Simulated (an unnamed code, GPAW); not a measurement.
## Cutoff, mesh and smearing for a 6-layer slab of Zn(0001)

Aim: the settings at which the work function of a 6-layer slab of Zn(0001) stops moving.

Method: unnamed-code plane waves; slab in vacuum with a dipole correction, relaxation, in the first sound run; inputs show where later runs differ, in GPAW 26.7.0 and the unnamed code.

## (1) Set-up

The cell holds 6 atoms: 6 Zn. Cell: a = 2.660 Å, b = 2.660 Å, c = 28.342 Å, α = 90.0°, β = 90.0°, γ = 60.0°. Vacuum lies along c.

## (2) Relaxation

Forces are removed first; all later runs use this geometry. The lowest 3 atoms are held at bulk positions and keep their forces.

input.yaml reads:

```yaml
crystal:
  lattice:
    - [2.66, 0.0, 0.0]
    - [1.33, 2.3036275741, 0.0]
    - [0.0, 0.0, 28.3424]
  atoms:
    - { symbol: Zn, position: [0.6666666667, 0.6666666667, 0.2822626171] }
    - { symbol: Zn, position: [0.0, 0.0, 0.3693575703] }
    - { symbol: Zn, position: [0.6666666667, 0.6666666667, 0.4564525234] }
    - { symbol: Zn, position: [0.0, 0.0, 0.5435474766] }
    - { symbol: Zn, position: [0.6666666667, 0.6666666667, 0.6306424297] }
    - { symbol: Zn, position: [0.0, 0.0, 0.7177373829] }
kpoints:
  mp_grid: { grid: [14, 14, 1] }
hamiltonian:
  xc: pbe
scf:
  occupations: { method: fermi_dirac, width: 0.1 }
efield:
  axis: 3
  dipole_correction: true
  ramp_width: 0.05
relax:
  f_tol: 0.02
  max_steps: 60
  constraints: [{ sites: [0, 1, 2] }]
output:
  write_potential: true
  write_density: true
  volumetric_format: npy
```

Command:

```sh
$ dft run input.yaml --threads 4 --pin off --max-ram 8192MiB --backend cpu --events-out ev --progress --plain --runs-dir out
```

Numbers of over 12 decimals in the logs are rounded to 6 here.

The program printed:

```text
Engine: dft, x86_64-unknown-linux-gnu
Pseudopotentials: kind: paw
Pseudopotential: Zn, paw, valence charge 12, recommended cutoff 420 eV (normal), Zn.paw
Functional definition: PBE
  parameter kappa = 0.804
  parameter beta = 0.066725
  exchange = pbe_x(kappa = kappa, mu = beta*pi^2/3)
  correlation = pbe_c(beta = beta)
Crystal: 6 atoms, lattice volume = 173.672 Å³
Basis set: ecut = 420 eV, 3461 PW (Γ), exchange–correlation on 36×36×384 points (8 copies of the dense FFT grid, shifted against one another)
Bands: 44, of which v1, the nominal top of the filled ones, is band 36 counted from 1 (35 counted from 0)
Symmetry: 6 space group operations
k-points: 24 of 196 (time reversal used)
Non-local potential: Zn, projectors of the file, l = 0: 2, l = 1: 2, l = 2: 3, l = 3: 1
PAW form: soft (Blöchl's): semilocal exchange-correlation on the pseudo side does not see the compensation charge
PAW one-centre angular grid: Zn, 590 points (default); XC on 64 Gauss nodes
Initial density: superposition of atomic densities (neutral atoms: chi_scale 0, normalization atom), corrected by the library's trained network
Initial wavefunctions: pseudopotential atomic-orbital guess
Functional: x = pbe(κ = 0.804, μ = 0.219515), c = pbe(β = 0.066725)
SCF iter   1: F=—  HF=-19913.953802 eV  |F-HF|=—  |Δ(HF+E_count)|=         —  Δρ=2.62e-3  dr2=4.16e-1  ethr=1.77e-3  p=0.000 e·Å  D=1.24e-13 V/Å  ΔV_dip=-0.00 eV  dr2_dipole=2.12e-8  V_vac-E_F(+/−)=4.10/4.10 eV  ⟨swp⟩=14.8  Hψ=6658  notcnv=0  defer=11
efield: sawtooth ramp at fractional position 0.9750 (placed from the atoms, in the widest stretch of the axis that holds none; the zero of the levels goes with the place), width 0.0500; the density the first Hamiltonian is built on has a dipole p = 0.000 e·Å; the dipole correction subtracts the counter field D = 1.24e-13 V/Å, which shifts the + side's vacuum level by -0.00 eV against the − side's; the planar-averaged density in the ramp window peaks in size at 3.4e-5 e/Å³
preconditioner: auto → LDOS  [metal: Δε(μ)=0.049 eV  Ē_g=10.594 eV  σ=0.100 eV  W_gap=0.12  n_scr=20 (ndim 8)  ℏωp=23.9 eV  f_vac=0.444  D(μ)=1.54/eV (n_scr^D=10)  β→1.0]
SCF iter   2: F=—  HF=-19913.939265 eV  |F-HF|=—  |Δ(HF+E_count)|=   1.45e-2  Δρ=1.85e-3  dr2=2.89e-2  ethr=5.77e-4  p=0.000 e·Å  D=6.37e-6 V/Å  ΔV_dip=-0.00 eV  dr2_dipole=1.03e-7  V_vac-E_F(+/−)=4.11/4.11 eV  ⟨swp⟩=2.3  Hψ=1393  notcnv=0  defer=16
SCF iter   3: F=—  HF=-19913.937897 eV  |F-HF|=—  |Δ(HF+E_count)|=   1.37e-3  Δρ=1.19e-3  dr2=2.22e-3  ethr=4.01e-5  p=-0.000 e·Å  D=-2.68e-6 V/Å  ΔV_dip=0.00 eV  dr2_dipole=1.94e-8  V_vac-E_F(+/−)=4.12/4.12 eV  ⟨swp⟩=2.1  Hψ=1929  notcnv=0  defer=16
SCF iter   4: F=—  HF=-19913.937295 eV  |F-HF|=—  |Δ(HF+E_count)|=   6.01e-4  Δρ=5.23e-4  dr2=3.37e-4  ethr=3.09e-6  p=-0.000 e·Å  D=-8.65e-7 V/Å  ΔV_dip=0.00 eV  dr2_dipole=5.34e-10  V_vac-E_F(+/−)=4.12/4.12 eV  ⟨swp⟩=2.0  Hψ=1939  notcnv=0  defer=16
SCF iter   5: F=—  HF=-19913.937165 eV  |F-HF|=—  |Δ(HF+E_count)|=   1.30e-4  Δρ=6.46e-5  dr2=9.29e-6  ethr=4.69e-7  p=-0.000 e·Å  D=-2.97e-7 V/Å  ΔV_dip=0.00 eV  dr2_dipole=3.77e-11  V_vac-E_F(+/−)=4.12/4.12 eV  ⟨swp⟩=2.6  Hψ=2258  notcnv=0  defer=16
SCF iter   6: F=-19913.937168 eV  HF=-19913.937167 eV  |F-HF|=5.13e-7  |Δ(HF+E_count)|=   1.85e-6  Δρ=1.89e-5  dr2=7.78e-7  ethr=1.29e-8  p=-0.000 e·Å  D=-1.76e-7 V/Å  ΔV_dip=0.00 eV  dr2_dipole=3.94e-11  V_vac-E_F(+/−)=4.12/4.12 eV  ⟨swp⟩=12.8  Hψ=12180  notcnv=0
SCF 1 converged in 6 iterations: F = -19913.937168 eV  dr2 = 7.78e-7
  greatest PAW one-centre occupation: 0.982 electrons in one spin orbital (limit 2), on the Zn atom at site 5 (counted from 0), in its partial waves of l = 2
relax step   1: F+E_penalty+E_count = -19913.93716780 eV  Δ(F+E_penalty+E_count) = +0.000e0 eV  max|allowed force component| = 9.351e-2 eV/Å  Δτ_max = 0.0000 Å  (6 SCF iters, dr2 threshold 1.00e-5 eV, accepted)
Initial density: handed on by an earlier stage of this run
Initial wavefunctions: those handed on with the density
iter 1 solved again at ethr=7.88e-6 eV; its pass at ethr=3.10e-3 eV (dr2=5.67e-3 eV) is discarded
SCF iter   1: F=—  HF=-19913.939585 eV  |F-HF|=—  |Δ(HF+E_count)|=         —  Δρ=5.17e-4  dr2=4.53e-4  ethr=7.88e-6  p=-0.000 e·Å  D=-2.93e-7 V/Å  ΔV_dip=0.00 eV  dr2_dipole=4.84e-5  V_vac-E_F(+/−)=4.12/4.12 eV  ⟨swp⟩=2.0  Hψ=3285  notcnv=0  defer=16
efield: sawtooth ramp at fractional position 0.9750 (handed on by an earlier solve), width 0.0500; the density the first Hamiltonian is built on has a dipole p = -0.000 e·Å; the dipole correction subtracts the counter field D = -2.93e-7 V/Å, which shifts the + side's vacuum level by +0.00 eV against the − side's; the planar-averaged density in the ramp window peaks in size at 5.6e-6 e/Å³
preconditioner: auto → LDOS  [metal: Δε(μ)=0.056 eV  Ē_g=10.584 eV  σ=0.100 eV  W_gap=0.14  n_scr=20 (ndim 8)  ℏωp=23.9 eV  f_vac=0.443  D(μ)=1.54/eV (n_scr^D=10)  β→1.0]
SCF iter   2: F=—  HF=-19913.939549 eV  |F-HF|=—  |Δ(HF+E_count)|=   3.63e-5  Δρ=3.48e-4  dr2=3.29e-4  ethr=6.29e-7  p=0.000 e·Å  D=5.00e-4 V/Å  ΔV_dip=-0.01 eV  dr2_dipole=8.95e-5  V_vac-E_F(+/−)=4.11/4.12 eV  ⟨swp⟩=2.1  Hψ=1921  notcnv=0  defer=16
SCF iter   3: F=—  HF=-19913.939517 eV  |F-HF|=—  |Δ(HF+E_count)|=   3.18e-5  Δρ=2.24e-4  dr2=5.23e-5  ethr=4.57e-7  p=0.001 e·Å  D=5.30e-4 V/Å  ΔV_dip=-0.02 eV  dr2_dipole=3.97e-7  V_vac-E_F(+/−)=4.11/4.12 eV  ⟨swp⟩=2.0  Hψ=1838  notcnv=0  defer=16
SCF iter   4: F=—  HF=-19913.939494 eV  |F-HF|=—  |Δ(HF+E_count)|=   2.24e-5  Δρ=4.64e-5  dr2=2.49e-6  ethr=7.26e-8  p=0.001 e·Å  D=6.16e-4 V/Å  ΔV_dip=-0.02 eV  dr2_dipole=6.61e-9  V_vac-E_F(+/−)=4.10/4.12 eV  ⟨swp⟩=2.1  Hψ=1959  notcnv=0  defer=16
SCF iter   5: F=-19913.939494 eV  HF=-19913.939494 eV  |F-HF|=6.82e-8  |Δ(HF+E_count)|=   5.05e-7  Δρ=1.33e-5  dr2=2.35e-7  ethr=7.59e-10  p=0.001 e·Å  D=6.33e-4 V/Å  ΔV_dip=-0.02 eV  dr2_dipole=1.93e-9  V_vac-E_F(+/−)=4.10/4.12 eV  ⟨swp⟩=12.1  Hψ=10502  notcnv=0
SCF 2 converged in 5 iterations: F = -19913.939494 eV  dr2 = 2.35e-7
relax step   2: F+E_penalty+E_count = -19913.93949364 eV  Δ(F+E_penalty+E_count) = -2.326e-3 eV  max|allowed force component| = 2.489e-2 eV/Å  Δτ_max = 0.0326 Å  (5 SCF iters, dr2 threshold 5.47e-7 eV, accepted)
SCF iter   1: F=—  HF=-19913.939899 eV  |F-HF|=—  |Δ(HF+E_count)|=         —  Δρ=4.32e-4  dr2=2.84e-4  ethr=3.92e-6  p=0.001 e·Å  D=6.33e-4 V/Å  ΔV_dip=-0.02 eV  dr2_dipole=5.19e-6  V_vac-E_F(+/−)=4.10/4.12 eV  ⟨swp⟩=4.5  Hψ=3161  notcnv=0  defer=16
efield: sawtooth ramp at fractional position 0.9750 (handed on by an earlier solve), width 0.0500; the density the first Hamiltonian is built on has a dipole p = 0.001 e·Å; the dipole correction subtracts the counter field D = 6.33e-4 V/Å, which shifts the + side's vacuum level by -0.02 eV against the − side's; the planar-averaged density in the ramp window peaks in size at 4.1e-6 e/Å³
preconditioner: auto → LDOS  [metal: Δε(μ)=0.041 eV  Ē_g=10.583 eV  σ=0.100 eV  W_gap=0.10  n_scr=20 (ndim 8)  ℏωp=23.9 eV  f_vac=0.443  D(μ)=1.53/eV (n_scr^D=10)  β→1.0]
SCF iter   2: F=—  HF=-19913.939874 eV  |F-HF|=—  |Δ(HF+E_count)|=   2.48e-5  Δρ=2.27e-4  dr2=2.16e-4  ethr=3.95e-7  p=0.001 e·Å  D=8.09e-4 V/Å  ΔV_dip=-0.02 eV  dr2_dipole=6.65e-5  V_vac-E_F(+/−)=4.09/4.12 eV  ⟨swp⟩=2.0  Hψ=2118  notcnv=0  defer=16
SCF iter   3: F=—  HF=-19913.939850 eV  |F-HF|=—  |Δ(HF+E_count)|=   2.46e-5  Δρ=1.16e-4  dr2=1.39e-5  ethr=3.00e-7  p=0.001 e·Å  D=8.83e-4 V/Å  ΔV_dip=-0.03 eV  dr2_dipole=3.43e-7  V_vac-E_F(+/−)=4.09/4.12 eV  ⟨swp⟩=2.0  Hψ=1780  notcnv=0  defer=16
SCF iter   4: F=—  HF=-19913.939839 eV  |F-HF|=—  |Δ(HF+E_count)|=   1.08e-5  Δρ=1.03e-4  dr2=1.21e-5  ethr=1.92e-8  p=0.001 e·Å  D=9.28e-4 V/Å  ΔV_dip=-0.03 eV  dr2_dipole=1.86e-7  V_vac-E_F(+/−)=4.09/4.12 eV  ⟨swp⟩=3.4  Hψ=2447  notcnv=0  defer=16
SCF iter   5: F=—  HF=-19913.939835 eV  |F-HF|=—  |Δ(HF+E_count)|=   3.75e-6  Δρ=4.78e-5  dr2=2.75e-6  ethr=1.68e-8  p=0.001 e·Å  D=9.30e-4 V/Å  ΔV_dip=-0.03 eV  dr2_dipole=3.66e-8  V_vac-E_F(+/−)=4.09/4.12 eV  ⟨swp⟩=2.0  Hψ=1707  notcnv=0  defer=16
SCF iter   6: F=—  HF=-19913.939834 eV  |F-HF|=—  |Δ(HF+E_count)|=   9.82e-7  Δρ=1.31e-5  dr2=2.04e-7  ethr=3.82e-9  p=0.001 e·Å  D=9.33e-4 V/Å  ΔV_dip=-0.03 eV  dr2_dipole=9.23e-9  V_vac-E_F(+/−)=4.09/4.12 eV  ⟨swp⟩=2.0  Hψ=1752  notcnv=0  defer=16
SCF iter   7: F=-19913.939834 eV  HF=-19913.939834 eV  |F-HF|=6.65e-9  |Δ(HF+E_count)|=   7.03e-8  Δρ=2.62e-6  dr2=6.43e-9  ethr=1.39e-10  p=0.001 e·Å  D=9.35e-4 V/Å  ΔV_dip=-0.03 eV  dr2_dipole=3.41e-11  V_vac-E_F(+/−)=4.09/4.12 eV  ⟨swp⟩=11.5  Hψ=9896  notcnv=0
SCF 3 converged in 7 iterations: F = -19913.939834 eV  dr2 = 6.43e-9
relax step   3: F+E_penalty+E_count = -19913.93983419 eV  Δ(F+E_penalty+E_count) = -3.406e-4 eV  max|allowed force component| = 3.090e-3 eV/Å  Δτ_max = 0.0235 Å  (7 SCF iters, accepted)
NSCF: frozen V_eff on 24 k-points
the band table was solved once a step of the walk had ended and its energy, with any forces and stress, was formed, with the checks that follow a solve (5346 applications of the Hamiltonian). They found nothing against the state; the energy, forces and stress were not computed again (output.eigenvalues in the input reference)
WARN: The output density's exchange-correlation potential varies sharply where the density is thin. Do not read a vacuum level from v_tot or v_xc, or from such a field of the output density. On a cell that repeats whose density bears no net charge and no dipole along the vacuum's axis use v_es (v_loc + v_h of the components); under efield.dipole_correction with no amplitude use v_es + v_field, which holds any externa [...]
SCF converged after 7 iterations
Free energy (F): -19913.939834 eV
Harris-Foulkes:  -19913.939834 eV  (|F-HF|=6.65e-9)
Internal energy: -19913.890248 eV  (E = F + TS)
E sigma→0 (E₀):  -19913.915041 eV
Entropy (-TS):   -0.049587 eV (-8.264 meV/atom)
Fermi energy:    3.831321 eV
Dipole field:    D = 0.000943 V/Å  (p = 0.000905 e·Å, saw-weighted, corrected)
Work function:   Φ+ = 4.0883 eV   Φ− = 4.1151 eV
Levels:          The Fermi level and band energies are counted from a zero that moves with the ramp; work functions are not
--- Per-component energies (eV) ---
  E_band       = -218.271466
  E_kinetic    = 784.662465
  E_local      = -93982.109286  (includes V_loc(G=0)·N_el)
  E_nonlocal   = 3662.822277
  E_hartree    = 45990.323117
  E_xc         = -825.283368
  E_vxc        = -314.265159  (∫ρ·V_xc dr)
  E_paw        = -10948.501206  (= ΣΔE_a)
  E_vpaw       = -2350.016437  (= ΣTr[D̂ρ^β])
  E_aug_tail   = -0.002223  (compensation charges beyond the density's cutoff)
  E_efield     = 0.000000  (sawtooth field / dipole correction)
  E_vefield    = 0.000954  (∫n·V_field dr)
  E_ewald      = 35404.197976
  E_smearing   = -0.049587  (= −TS)
  E_closure    = 0.000000  (closes the sum)
  Σ components = -19913.939834   (vs F -19913.939834, Δ=0.00e0)
--- Forces (eV/Å), atoms counted from 1 ---
  atom   1  Zn     0.00000000     0.00000000    -0.06250230
  atom   2  Zn     0.00000000    -0.00000000     0.09896214
  atom   3  Zn     0.00000000     0.00000000    -0.03212063
  atom   4  Zn    -0.00000000    -0.00000000    -0.00191508
  atom   5  Zn    -0.00000000     0.00000000     0.00066765
  atom   6  Zn     0.00000000    -0.00000000    -0.00308950
  max |Σ_I F_I| component: 2.27e-6 eV/Å
--- Band table (eV; the first three rows and the last of 24) ---
  k-point 0: bands = [... 32 lower, -3.0851, -3.0851, -2.0470, -0.3528, 1.0914, 3.3495, 5.4042, 7.0966, ... 4 higher]
  k-point 1: bands = [... 32 lower, -3.0893, -2.9316, -1.8884, -0.2345, 1.2962, 3.4999, 5.5477, 7.2370, ... 4 higher]
  k-point 2: bands = [... 32 lower, -3.1010, -2.5912, -1.4803, 0.1153, 1.8801, 3.9512, 5.9765, 7.6572, ... 4 higher]
  k-point 23: bands = [... 32 lower, 3.8435, 3.8713, 4.5088, 4.5816, 5.4756, 5.7495, 5.8097, 5.9571, ... 4 higher]
--- Relaxed structure (3 steps of the walk, 3 accepted, 0 SCFs on fresh bases) ---
  F+E_penalty+E_count = -19913.93983419 eV   max|allowed force component| = 3.090e-3 eV/Å
  atoms:
    - { symbol: Zn, position: [0.666667, 0.666667, 0.2822626171] }
    - { symbol: Zn, position: [0.0, 0.0, 0.3693575703] }
    - { symbol: Zn, position: [0.666667, 0.666667, 0.4564525234] }
    - { symbol: Zn, position: [-1.7608567572956413e-18, 0, 0.542431] }
    - { symbol: Zn, position: [0.666667, 0.666667, 0.628665] }
    - { symbol: Zn, position: [1.9067071876403762e-19, 0, 0.717858] }
```

Wall time 13 s (4 threads of Intel Xeon Platinum 8488C (Sapphire Rapids), shared host); peak memory 0.59 GiB; 47 s of CPU time.

The steps of the relaxation:

```csv
step,energy less that of the first step (eV),largest force component (eV/Å)
1,0.0000,0.0935
2,-0.0023,0.0249
3,-0.0027,0.0031
```

The run keeps the 6 symmetry operations that it works with, so distortions that break them were not tested.

The atoms that moved most (Å):

```csv
atom,dx,dy,dz,length
Zn5,0.000,0.000,-0.056,0.056
Zn4,0.000,0.000,-0.032,0.032
```

The relaxed structure:

```xyz
6
Lattice="2.6600 0.0000 0.0000 1.3300 2.3036 0.0000 0.0000 0.0000 28.3424" Properties=species:S:1:pos:R:3
Zn    2.6600    1.5358    8.0000
Zn    0.0000    0.0000   10.4685
Zn    2.6600    1.5358   12.9370
Zn    0.0000    0.0000   15.3738
Zn    2.6600    1.5358   17.8179
Zn    0.0000    0.0000   20.3458
```

Numbers from this step:

```yaml
free_energy: -19913.9398 eV
smearing_term_ts: 0.04959 eV
symmetry_operations: 6
upper_work_function: 4.088 eV
lower_work_function: 4.115 eV
dipole_along_the_normal: 9.05e-4 e·Å
dipole_field: 9.43e-4 V/Å
vacuum_level_above: 7.920 eV
vacuum_level_below: 7.946 eV
```

The electrostatic potential energy of an electron (with the applied field's), less the Fermi level, planar mean oscillates, so the rows of the table below give means over windows of 2.44 Å about each position, cut where the curve ends. Its maxima inside the range that stand out by 2 % of the span (Å: eV): 9.3: 0.622, 11.7: 0.686, 14.2: 0.568, 16.5: 0.556, 19.0: 0.909. Its minima: 8.0: -14.5, 10.5: -14.7, 13.0: -14.6, 15.4: -14.7, 17.9: -14.7, 20.4: -14.4.

Table of electrostatic potential energy of an electron (with the applied field's), less the Fermi level, planar mean by z; means over each step:

```csv
z (Å),"electrostatic potential energy of an electron (with the applied field's), less the Fermi level, planar mean (eV)"
1.22,4.11
3.66,4.11
6.10,2.79
8.54,-6.47
10.98,-6.60
13.42,-6.66
15.86,-6.66
18.30,-6.46
20.74,-5.85
23.18,3.97
25.62,4.09
28.06,4.09
```

The valence density, planar mean oscillates, so the rows of the table below give means over windows of 2.51 Å about each position, cut where the curve ends. Its maxima inside the range that stand out by 2 % of the span (Å: e/Å³): 8.0: 2.60, 10.5: 2.62, 13.0: 2.56, 15.4: 2.61, 17.9: 2.58, 20.4: 2.61. Its minima: 9.2: 0.146, 11.7: 0.148, 14.2: 0.153, 16.5: 0.153, 19.0: 0.135.

The valence density, planar mean by z; means over each step:

```csv
z (Å),"valence density, planar mean (e/Å³)"
3.76,1.2e-4
6.27,0.0816
8.79,0.792
11.29,0.794
13.80,0.811
16.31,0.817
18.82,0.769
21.33,0.616
23.84,8.0e-4
26.35,0
```

The relaxation lowered the energy of the cell by 0.00267 eV.

## (3) Plane waves, PBE

With the geometry fixed, the planar mean of the potential gives the vacuum level on each side.

This step: GPAW, PAW setups; slab in vacuum (GPAW 26.7.0).

run.py reads:

```python
import json
import numpy as np
from ase import Atoms
from gpaw import GPAW, PW

slab = Atoms(
    ['Zn', 'Zn', 'Zn', 'Zn', 'Zn', 'Zn'],
    positions=[
        [2.66000, 1.53575, 8.00000],
        [0.00000, 0.00000, 10.46848],
        [2.66000, 1.53575, 12.93696],
        [-0.00000, 0.00000, 15.37380],
        [2.66000, 1.53575, 17.81788],
        [0.00000, 0.00000, 20.34583]],
    cell=[[2.66, 0.0, 0.0], [1.33, 2.30363, 0.0], [0.0, 0.0, 28.3424]],
    pbc=[True, True, False])

slab.calc = GPAW(mode=PW(400), xc='PBE', kpts={'size': (14, 14, 1), 'gamma': True},
                 occupations={'name': 'fermi-dirac', 'width': 0.1}, nbands='140%',
                 convergence={'density': 1e-05}, maxiter=200,
                 poissonsolver={'dipolelayer': 'xy'},
                 symmetry={'tolerance': 1e-3}, txt='slab.txt')
result = {}
energy = slab.get_potential_energy()
fermi = slab.calc.get_fermi_level()
v = slab.calc.get_electrostatic_potential().mean((0, 1)) - fermi
n = slab.calc.get_pseudo_density().mean((0, 1))
L = slab.cell[2, 2]
z = np.arange(len(v)) * L / len(v)
low, high = slab.positions[:, 2].min(), slab.positions[:, 2].max()
below, above = np.interp([low - 5.8, high + 5.8], z, v)
slopes = [np.interp(x, z, np.gradient(v, z)) for x in (low - 5.8, high + 5.8)]
eps = np.array([[slab.calc.get_eigenvalues(k, s) for k in range(len(slab.calc.get_ibz_k_points()))]
                for s in range(slab.calc.get_number_of_spins())]) - fermi
top, bottom = eps[eps < 0].max(), eps[eps > 0].min()
dipole = slab.get_dipole_moment()[2]
print(f'energy {energy:.4f} eV, Fermi level {fermi:.4f} eV, dipole {dipole:.5f} e A')
print(f'potential 5.8 A off the faces, from the Fermi level: lower {below:.4f} eV, upper {above:.4f} eV')
print(f'slope of the potential there: lower {slopes[0]:.5f}, upper {slopes[1]:.5f} eV/A')
print(f'nearest levels on the mesh: {top:.4f} and {bottom:.4f} eV')
print('magnetic moment', round(slab.get_magnetic_moment(), 3))
result.update(energy=energy, fermi=fermi, dipole=dipole, below=below, above=above, slopes=slopes, edges=[top, bottom],
              z=z.tolist(), v=v.tolist(), n=n.tolist(), positions=slab.positions.tolist(),
              forces=slab.get_forces(apply_constraint=False).tolist(), moments=slab.get_magnetic_moments().tolist())
json.dump(result, open('result.json', 'w'))
```

Command:

```sh
$ OMP_NUM_THREADS=1 OPENBLAS_NUM_THREADS=1 python run.py
```

The program printed:

```text
energy -6.6319 eV, Fermi level 1.5268 eV, dipole 0.00059 e A
potential 5.8 A off the faces, from the Fermi level: lower 4.1203 eV, upper 4.0938 eV
slope of the potential there: lower -0.00005, upper 0.00005 eV/A
nearest levels on the mesh: -0.0292 and 0.0120 eV
magnetic moment 0.0
```

Numbers from this step:

```
dipole along the normal                    : 5.88e-4 e·Å
levels nearest the Fermi level on the mesh : -0.02921, 0.01195 eV from the Fermi level
upper work function                        : 4.094 eV
lower work function                        : 4.120 eV
```

The electrostatic potential energy of an electron (without an applied field's), less the Fermi level, planar mean oscillates, so the rows of the table below give means over windows of 2.47 Å about each position, cut where the curve ends. Its maxima inside the range that stand out by 2 % of the span (Å: eV): 9.2: 0.671, 11.8: 0.685, 14.2: 0.580, 16.6: 0.602, 19.1: 0.927. Its minima: 8.0: -17.0, 10.5: -17.2, 12.9: -17.2, 15.3: -17.2, 17.8: -17.2, 20.4: -17.0.

Table of electrostatic potential energy of an electron (without an applied field's), less the Fermi level, planar mean by z; means over each step:

```csv
z (Å),"electrostatic potential energy of an electron (without an applied field's), less the Fermi level, planar mean (eV)"
1.24,4.12
3.71,4.12
6.17,2.57
8.64,-6.57
11.11,-6.67
13.58,-6.77
16.05,-6.77
18.52,-6.44
20.99,-5.17
23.46,4.04
25.93,4.09
```

The pseudo valence density, planar mean oscillates, so the rows of the table below give means over windows of 2.52 Å about each position, cut where the curve ends. Its maxima inside the range that stand out by 2 % of the span (Å: e/Å³): 8.0: 2.36, 10.5: 2.36, 13.0: 2.28, 15.3: 2.33, 17.8: 2.36, 20.4: 2.37. Its minima: 9.2: 0.145, 11.8: 0.149, 14.1: 0.156, 16.6: 0.152, 19.1: 0.135.

The pseudo valence density, planar mean by z; means over each step:

z (Å), pseudo valence density, planar mean (e/Å³) and a bar:
```
     3.78       0.00 
     6.30       0.10 ####
     8.82       0.80 #############################
    11.34       0.80 #############################
    13.86       0.82 ##############################
    16.38       0.83 ##############################
    18.90       0.77 ############################
    21.42       0.54 ####################
    23.94       0.00 
    26.46       0.00
```

Force by atom:

```csv
atom,x (eV/Å),y (eV/Å),z (eV/Å),size
Zn1,0.0000,0.0000,-0.0520,0.0520
Zn2,0.0000,0.0000,0.0987,0.0987
Zn3,0.0000,0.0000,-0.0316,0.0316
Zn4,0.0000,0.0000,-0.0018,0.0018
Zn5,0.0000,0.0000,-0.0001,0.0001
Zn6,0.0000,0.0000,-0.0136,0.0136
```

The potential is flat to 5.5e-5 eV/Å where it is read, so the vacuum is wide enough. The geometry is the other program's minimum; here the largest force on a free atom is 0.014 eV/Å.

[end of part 1 of 2]

[Logs are printed without paths, hosts, clocks, repeated set-up lines and the standing remarks that a program may print on its own settings, such as how far it seeks lower states.]

[Hosts, paths, dates, database ids (printed as entryN), source tags and the programs' standing remarks are cut or masked in the printed files.]
